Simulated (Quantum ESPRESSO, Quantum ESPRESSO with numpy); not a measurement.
Computed results, one entry a study.

## Band extrema and thermoelectric coefficients of Al3GaAs4 (ordered alloy, x = 0.25, cubic ordering, run in its primitive cell, cell built by hand)

Symmetry: P-43m, No. 215, cubic system. Conventional cell: a = 5.674 Å, b = 5.674 Å, c = 5.674 Å, α = 90.00°, β = 90.00°, γ = 90.00°. Nearest to Ga lie 4 As at 2.46 Å. Nearest to Al lie 4 As at 2.46 Å. As has 3 Al at 2.46 Å and 1 Ga at 2.46 Å nearest. Farther neighbours are not listed.

```
Ga Al As
1.0
     5.67429    0.00000    0.00000
     0.00000    5.67429    0.00000
     0.00000    0.00000    5.67429
Ga Al As
1 3 4
Direct
  0.00000 0.00000 0.00000
  0.00000 0.50000 0.50000
  0.50000 0.00000 0.50000
  0.50000 0.50000 0.00000
  0.25026 0.25026 0.25026
  0.25026 0.74974 0.74974
  0.74974 0.25026 0.74974
  0.74974 0.74974 0.25026
```

```yaml
method: DFT PBEsol, scalar-relativistic, plane waves, GBRV ultrasoft pseudopotentials
program: Quantum ESPRESSO 7.5 and Quantum ESPRESSO with numpy post-processing
settings_of_one_run: cutoff 45 Ry, 4×4×4 k-mesh, fixed occupations, SCF threshold 1.00e-11 Ry
cost: 6 runs, 9.2 min in all on 4 MPI ranks of Arm Neoverse V1, shared host (the runs of this entry)
notes: The structure was built from a prototype and need not be the compound’s stable phase. The valence top is 3-fold degenerate, so holes have several branches whose masses depend on direction. Spin–orbit coupling, left out here, would split a branch off, which lowers the hole density of states and the p-type Seebeck coefficient. Semilocal functionals usually give gaps that are too small, and light masses that are too light along with them. Spin–orbit coupling is left out, which can shift and split bands of the heavier elements.
gap: 1.049 eV, indirect
valence_band_maximum: Γ
conduction_band_minimum: R
electron_masses_m: 0.139, 0.139, 0.139
hole_masses_along_100_from_the_top_branch_down_m: 0.455, 0.455, 0.089
hole_masses_along_111_from_the_top_branch_down_m: 1.15, 1.15, 0.0719
seebeck_coefficient_at_300_k_n_type_1e19_cm_minus3_x_y_z: -98, -98, -98 µV/K
seebeck_coefficient_at_300_k_p_type_1e19_cm_minus3_x_y_z: 373, 373, 373 µV/K
```

Al3GaAs4 (ordered alloy, x = 0.25, cubic ordering, run in its primitive cell, cell built by hand) has an indirect gap of 1.05 eV at this level, from Γ to R, with conductivity masses of 0.14 mₑ (from the curvature) for electrons and 0.48 mₑ (thermal average) for holes. The conduction valley is nearly isotropic.

[Launcher and loader lines and one remark on files are left out of these logs.]

[Logs are printed without paths, hosts, clocks, repeated set-up lines and the standing remarks that a program may print on its own settings, such as how far it seeks lower states.]

[Hosts, paths, dates, database ids (printed as entryN), source tags and the programs' standing remarks are cut or masked in the printed files.]
